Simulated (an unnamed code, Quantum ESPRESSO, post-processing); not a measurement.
# Sr(100), 5 layers against a metal electrode, part 4 of 6

How does the Fermi level of Sr(100), 5 layers move as charge is added against a counter-electrode?

Quantum ESPRESSO 7.5; plane-wave DFT, LDA, GBRV ultrasoft pseudopotentials; geometry by the unnamed code with PAW datasets.

So far. Step 5 (Ground state): The electrode's potential over the Fermi level goes from 1.719 to 2.641 eV, the far face's from 2.665 to 2.658 eV. Step 6 (Self-consistent run: charge 0.0277 e): The electrode's potential over the Fermi level goes from 2.641 to 3.631 eV, the far face's from 2.658 to 2.655 eV.

## (7) Self-consistent run: charge 0.0554 e

Input file q4.in:

```
&control
  prefix = 'q4'
  outdir = './out'
  pseudo_dir = './pseudo'
  calculation = 'scf'
  tprnfor = .true.
/
&system
  ibrav = 0
  nat = 5
  ntyp = 1
  ecutwfc = 40
  ecutrho = 200
  occupations = 'smearing'
  smearing = 'mv'
  degauss = 0.02
  assume_isolated = 'esm'
  esm_bc = 'bc3'
  tot_charge = 0.0554
/
&electrons
  conv_thr = 1e-08
  mixing_beta = 0.4
  electron_maxstep = 120
  mixing_mode = 'local-TF'
  startingpot = 'file'
/
ATOMIC_SPECIES
  Sr  87.6200  sr_lda_v1.uspp.F.UPF
CELL_PARAMETERS angstrom
  4.29920922960000 0.00000000000000 0.00000000000000
  0.00000000000000 4.29920922960000 0.00000000000000
  0.00000000000000 0.00000000000000 27.16000000000000
ATOMIC_POSITIONS crystal
  Sr  0.000000000000 0.000000000000 -0.165647098855
  Sr  0.500000000000 0.500000000000 -0.053717791055
  Sr  0.000000000000 0.000000000000 0.058211516745
  Sr  0.500000000000 0.500000000000 0.168108804200
  Sr  0.000000000000 0.000000000000 0.276103652610
K_POINTS automatic
  6 6 1 0 0 0
```

Run with:

```bash
cp -r out/q3.save out/q4.save
OMP_NUM_THREADS=1 mpirun -n 4 pw.x -nk 2 -in q4.in > q4.out
```

Output:

```text
[banner, memory and clock lines left out]
Program PWSCF v.7.5 starts
[...]
Message from routine setup:
[...]
number of electrons       =        49.94
     number of Kohn-Sham states=           30
     kinetic-energy cutoff     =      40.0000  Ry
     charge density cutoff     =     200.0000  Ry
[...]
number of k points=    10  Marzari-Vanderbilt smearing, width (Ry)=  0.0200
[...]
Dense  grid:   161879 G-vectors     FFT dimensions: (  40,  40, 240)
[...]
The initial density is read from file :
[...]
negative rho (up, down):  3.204E-01 0.000E+00
     Starting wfcs are   65 randomized atomic wfcs
[...]
negative rho (up, down):  3.212E-01 0.000E+00
[...]
estimated scf accuracy    <       3.77527934 Ry
[...]
negative rho (up, down):  3.209E-01 0.000E+00
[...]
estimated scf accuracy    <       0.55294404 Ry
[...]
negative rho (up, down):  3.208E-01 0.000E+00
[...]
estimated scf accuracy    <       0.14777702 Ry
[...]
negative rho (up, down):  3.208E-01 0.000E+00
[...]
estimated scf accuracy    <       0.18153877 Ry
[...]
negative rho (up, down):  3.206E-01 0.000E+00
[...]
estimated scf accuracy    <       6.58389057 Ry
[...]
negative rho (up, down):  3.205E-01 0.000E+00
[...]
estimated scf accuracy    <       0.12342869 Ry
[...]
negative rho (up, down):  3.205E-01 0.000E+00
[...]
estimated scf accuracy    <       0.15469346 Ry
[...]
negative rho (up, down):  3.205E-01 0.000E+00
[...]
estimated scf accuracy    <       0.12857238 Ry
[...]
negative rho (up, down):  3.205E-01 0.000E+00
[...]
estimated scf accuracy    <       0.02982987 Ry
[...]
negative rho (up, down):  3.205E-01 0.000E+00
[...]
estimated scf accuracy    <       0.04869882 Ry
[...]
negative rho (up, down):  3.205E-01 0.000E+00
[...]
estimated scf accuracy    <       0.15510449 Ry
[...]
negative rho (up, down):  3.204E-01 0.000E+00
[...]
estimated scf accuracy    <       0.06480237 Ry
[...]
negative rho (up, down):  3.204E-01 0.000E+00
[...]
estimated scf accuracy    <       0.04710130 Ry
[...]
negative rho (up, down):  3.203E-01 0.000E+00
[...]
estimated scf accuracy    <       0.00194885 Ry
[...]
negative rho (up, down):  3.204E-01 0.000E+00
[...]
estimated scf accuracy    <       0.00335731 Ry
[...]
negative rho (up, down):  3.204E-01 0.000E+00
[...]
estimated scf accuracy    <       0.00290326 Ry
[...]
negative rho (up, down):  3.205E-01 0.000E+00
[...]
estimated scf accuracy    <       0.00182496 Ry
[...]
negative rho (up, down):  3.205E-01 0.000E+00
[...]
estimated scf accuracy    <       0.00054092 Ry
[...]
negative rho (up, down):  3.205E-01 0.000E+00
[...]
estimated scf accuracy    <       0.00096186 Ry
[...]
negative rho (up, down):  3.205E-01 0.000E+00
[...]
estimated scf accuracy    <       0.00051719 Ry
[...]
negative rho (up, down):  3.205E-01 0.000E+00
[...]
estimated scf accuracy    <       0.00012426 Ry
[...]
negative rho (up, down):  3.206E-01 0.000E+00
[...]
estimated scf accuracy    <       0.00016606 Ry
[...]
negative rho (up, down):  3.206E-01 0.000E+00
[...]
estimated scf accuracy    <       0.00015633 Ry
[...]
negative rho (up, down):  3.206E-01 0.000E+00
[...]
estimated scf accuracy    <       0.00000432 Ry
[...]
negative rho (up, down):  3.206E-01 0.000E+00
[...]
estimated scf accuracy    <       0.00001128 Ry
[...]
negative rho (up, down):  3.206E-01 0.000E+00
[...]
estimated scf accuracy    <       0.00001995 Ry
[...]
negative rho (up, down):  3.206E-01 0.000E+00
[...]
estimated scf accuracy    <       0.00001263 Ry
[...]
negative rho (up, down):  3.206E-01 0.000E+00
[...]
estimated scf accuracy    <       0.00002275 Ry
[...]
negative rho (up, down):  3.206E-01 0.000E+00
[...]
estimated scf accuracy    <       0.00001461 Ry
[...]
negative rho (up, down):  3.206E-01 0.000E+00
[...]
estimated scf accuracy    <       0.00001412 Ry
[...]
negative rho (up, down):  3.205E-01 0.000E+00
[...]
estimated scf accuracy    <       0.00000131 Ry
[...]
negative rho (up, down):  3.206E-01 0.000E+00
[...]
estimated scf accuracy    <       0.00000068 Ry
[...]
negative rho (up, down):  3.206E-01 0.000E+00
[...]
estimated scf accuracy    <       0.00000016 Ry
[...]
negative rho (up, down):  3.206E-01 0.000E+00
[...]
estimated scf accuracy    <       0.00000021 Ry
[...]
negative rho (up, down):  3.206E-01 0.000E+00
[...]
estimated scf accuracy    <       0.00000008 Ry
[...]
negative rho (up, down):  3.206E-01 0.000E+00
[...]
the Fermi energy is    -4.6734 ev
!    total energy              =    -350.94737429 Ry
     estimated scf accuracy    <          7.8E-09 Ry
     smearing contrib. (-TS)   =      -0.00556721 Ry
     internal energy E=F+TS    =    -350.94180708 Ry
[...]
one-electron contribution =  -17348.85809103 Ry
     hartree contribution      =    8661.05326691 Ry
     xc contribution           =     -90.12440632 Ry
     ewald contribution        =    8426.98742337 Ry
     convergence has been achieved in  36 iterations
     negative rho (up, down):  3.206E-01 0.000E+00
[...]
Total force =     0.010992     Total SCF correction =     0.000232
[...]
```

Read from the output:

```
Fermi energy                                                   : -4.673 eV
vacuum line at the lower end of the cell, over the Fermi level : 2.650 eV
slope of the potential above                                   : 0.5422 eV/Å
vacuum line at the upper end of the cell, over the Fermi level : 4.673 eV
```

The electrode's potential over the Fermi level goes from 3.631 to 4.673 eV, the far face's from 2.655 to 2.650 eV.

## (8) Self-consistent run: charge 0.1109 e

q5.in, as its differences from the input of step 7:

```diff
@@ -1,3 +1,3 @@
 &control
-  prefix = 'q4'
+  prefix = 'q5'
   outdir = './out'
@@ -18,3 +18,3 @@
   esm_bc = 'bc3'
-  tot_charge = 0.0554
+  tot_charge = 0.1109
 /
```

Run with:

```bash
cp -r out/q4.save out/q5.save
OMP_NUM_THREADS=1 mpirun -n 4 pw.x -nk 2 -in q5.in > q5.out
```

Output:

```text
[banner, memory and clock lines left out]
Program PWSCF v.7.5 starts
[...]
Message from routine setup:
[...]
number of electrons       =        49.89
     number of Kohn-Sham states=           30
     kinetic-energy cutoff     =      40.0000  Ry
     charge density cutoff     =     200.0000  Ry
[...]
number of k points=    10  Marzari-Vanderbilt smearing, width (Ry)=  0.0200
[...]
Dense  grid:   161879 G-vectors     FFT dimensions: (  40,  40, 240)
[...]
The initial density is read from file :
[...]
negative rho (up, down):  3.202E-01 0.000E+00
     Starting wfcs are   65 randomized atomic wfcs
[...]
negative rho (up, down):  3.249E-01 0.000E+00
[...]
estimated scf accuracy    <      13.54936466 Ry
[...]
negative rho (up, down):  3.226E-01 0.000E+00
[...]
estimated scf accuracy    <       2.65348866 Ry
[...]
negative rho (up, down):  3.211E-01 0.000E+00
[...]
estimated scf accuracy    <       1.19465800 Ry
[...]
negative rho (up, down):  3.211E-01 0.000E+00
[...]
estimated scf accuracy    <       0.71178649 Ry
[...]
negative rho (up, down):  3.201E-01 0.000E+00
[...]
estimated scf accuracy    <      41.47795840 Ry
[...]
negative rho (up, down):  3.201E-01 0.000E+00
[...]
estimated scf accuracy    <       3.25706415 Ry
[...]
negative rho (up, down):  3.201E-01 0.000E+00
[...]
estimated scf accuracy    <       3.94964232 Ry
[...]
negative rho (up, down):  3.199E-01 0.000E+00
[...]
estimated scf accuracy    <       3.25730253 Ry
[...]
negative rho (up, down):  3.200E-01 0.000E+00
[...]
estimated scf accuracy    <       1.05786868 Ry
[...]
negative rho (up, down):  3.199E-01 0.000E+00
[...]
estimated scf accuracy    <       0.33673797 Ry
[...]
negative rho (up, down):  3.207E-01 0.000E+00
[...]
estimated scf accuracy    <       1.82264478 Ry
[...]
negative rho (up, down):  3.204E-01 0.000E+00
[...]
estimated scf accuracy    <       0.09229719 Ry
[...]
negative rho (up, down):  3.206E-01 0.000E+00
[...]
estimated scf accuracy    <       0.00000033 Ry
[...]
negative rho (up, down):  3.206E-01 0.000E+00
[...]
estimated scf accuracy    <       0.00000038 Ry
[...]
negative rho (up, down):  3.206E-01 0.000E+00
[...]
estimated scf accuracy    <       0.00000047 Ry
[...]
negative rho (up, down):  3.206E-01 0.000E+00
[...]
estimated scf accuracy    <       0.00000044 Ry
[...]
negative rho (up, down):  3.206E-01 0.000E+00
[...]
estimated scf accuracy    <       0.00000073 Ry
[...]
negative rho (up, down):  3.206E-01 0.000E+00
[...]
estimated scf accuracy    <       0.00000053 Ry
[...]
negative rho (up, down):  3.206E-01 0.000E+00
[...]
estimated scf accuracy    <       0.00000005 Ry
[...]
negative rho (up, down):  3.206E-01 0.000E+00
[...]
estimated scf accuracy    <       0.00000001 Ry
[...]
negative rho (up, down):  3.206E-01 0.000E+00
[...]
estimated scf accuracy    <       0.00000001 Ry
[...]
negative rho (up, down):  3.206E-01 0.000E+00
[...]
the Fermi energy is    -6.8853 ev
!    total energy              =    -350.92365560 Ry
     estimated scf accuracy    <          2.1E-09 Ry
     smearing contrib. (-TS)   =      -0.00522367 Ry
     internal energy E=F+TS    =    -350.91843193 Ry
[...]
one-electron contribution =  -17340.74108838 Ry
     hartree contribution      =    8652.94368219 Ry
     xc contribution           =     -90.10844911 Ry
     ewald contribution        =    8426.98742337 Ry
     convergence has been achieved in  61 iterations
     negative rho (up, down):  3.206E-01 0.000E+00
[...]
Total force =     0.010330     Total SCF correction =     0.000124
[...]
```

Numbers from this step:

```
Fermi energy                                                   : -6.885 eV
vacuum line at the lower end of the cell, over the Fermi level : 2.649 eV
slope of the potential above                                   : 1.085 eV/Å
vacuum line at the upper end of the cell, over the Fermi level : 6.885 eV
```

The electrode's potential over the Fermi level goes from 4.673 to 6.885 eV, the far face's from 2.650 to 2.649 eV.

Gauss's law asks for a slope of 180.95 q/A = 1.086 eV/Å in the gap; the run gives 1.085.

Each curve counts from the Fermi level of its own run.

The potential energy (potential at -0.0554 e) oscillates, so the rows of the table below give means over windows of 3 Å about each position, cut where the curve ends. Its maxima inside the range that stand out by 2 % of the span (Å: eV): -2.9: 1.01, 0.1: 0.929, 3.1: 0.815, 6.0: 0.761, 10.3: 2.34. Its minima: -4.5: -12.5, -1.5: -12.1, 1.6: -12.1, 4.5: -12.0, 7.5: -12.4.

The runs together. Table of potential energy by z; means over each step:

| z (Å) | potential at -0.0554 e (eV) | potential at -0.0277 e (eV) | potential at 0 e (eV) | potential at 0.0277 e (eV) | potential at 0.0554 e (eV) | potential at 0.1109 e (eV) |
| --- | --- | --- | --- | --- | --- | --- |
| -12.08 | 2.68 | 2.66 | 2.66 | 2.65 | 2.65 | 2.65 |
| -9.08 | 2.65 | 2.64 | 2.64 | 2.64 | 2.63 | 2.63 |
| -6.08 | -0.659 | -0.660 | -0.662 | -0.663 | -0.667 | -0.666 |
| -3.08 | -3.75 | -3.75 | -3.75 | -3.75 | -3.76 | -3.75 |
| -0.08 | -3.72 | -3.72 | -3.72 | -3.72 | -3.72 | -3.72 |
| 2.92 | -3.97 | -3.97 | -3.97 | -3.96 | -3.96 | -3.96 |
| 5.92 | -4.23 | -4.23 | -4.23 | -4.22 | -4.22 | -4.20 |
| 8.92 | -1.42 | -1.44 | -1.44 | -1.42 | -1.39 | -1.30 |
| 11.92 | 1.75 | 2.13 | 2.62 | 3.17 | 3.76 | 5.08 |

## (9) Potential against charge, and the capacitance

Read from the output:

| Property | Result |
| --- | --- |
| mean capacitance (straight-line fit) | 2.396 μF/cm² |
| effective gap ε₀/C | 3.696 Å |

Table of electrode's potential less the Fermi level by charge of the slab:

| charge of the slab (1e13 e/cm²) | electrode's potential less the Fermi level (eV) |
| --- | --- |
| -3.00 | 0.919 |
| -1.50 | 1.72 |
| 0.00 | 2.64 |
| 1.50 | 3.63 |
| 3.00 | 4.67 |
| 6.00 | 6.89 |

Differential capacitance against charge of the slab:

| charge of the slab (1e13 e/cm²) | differential capacitance (μF/cm²) |
| --- | --- |
| -2.25 | 3.00 |
| -0.75 | 2.60 |
| 0.75 | 2.42 |
| 2.25 | 2.30 |
| 4.50 | 2.18 |

[end of part 4 of 6]

[Logs are printed without paths, hosts, clocks, repeated set-up lines and the standing remarks that a program may print on its own settings, such as how far it seeks lower states.]

[Hosts, paths, dates, database ids (printed as entryN), source tags and the programs' standing remarks are cut or masked in the printed files.]

[Maps of the electrostatic potential energy from the unnamed code leave out the sawtooth potential of an applied field or a dipole correction, so their vacuum need not be flat; planar profiles and work functions include it.]
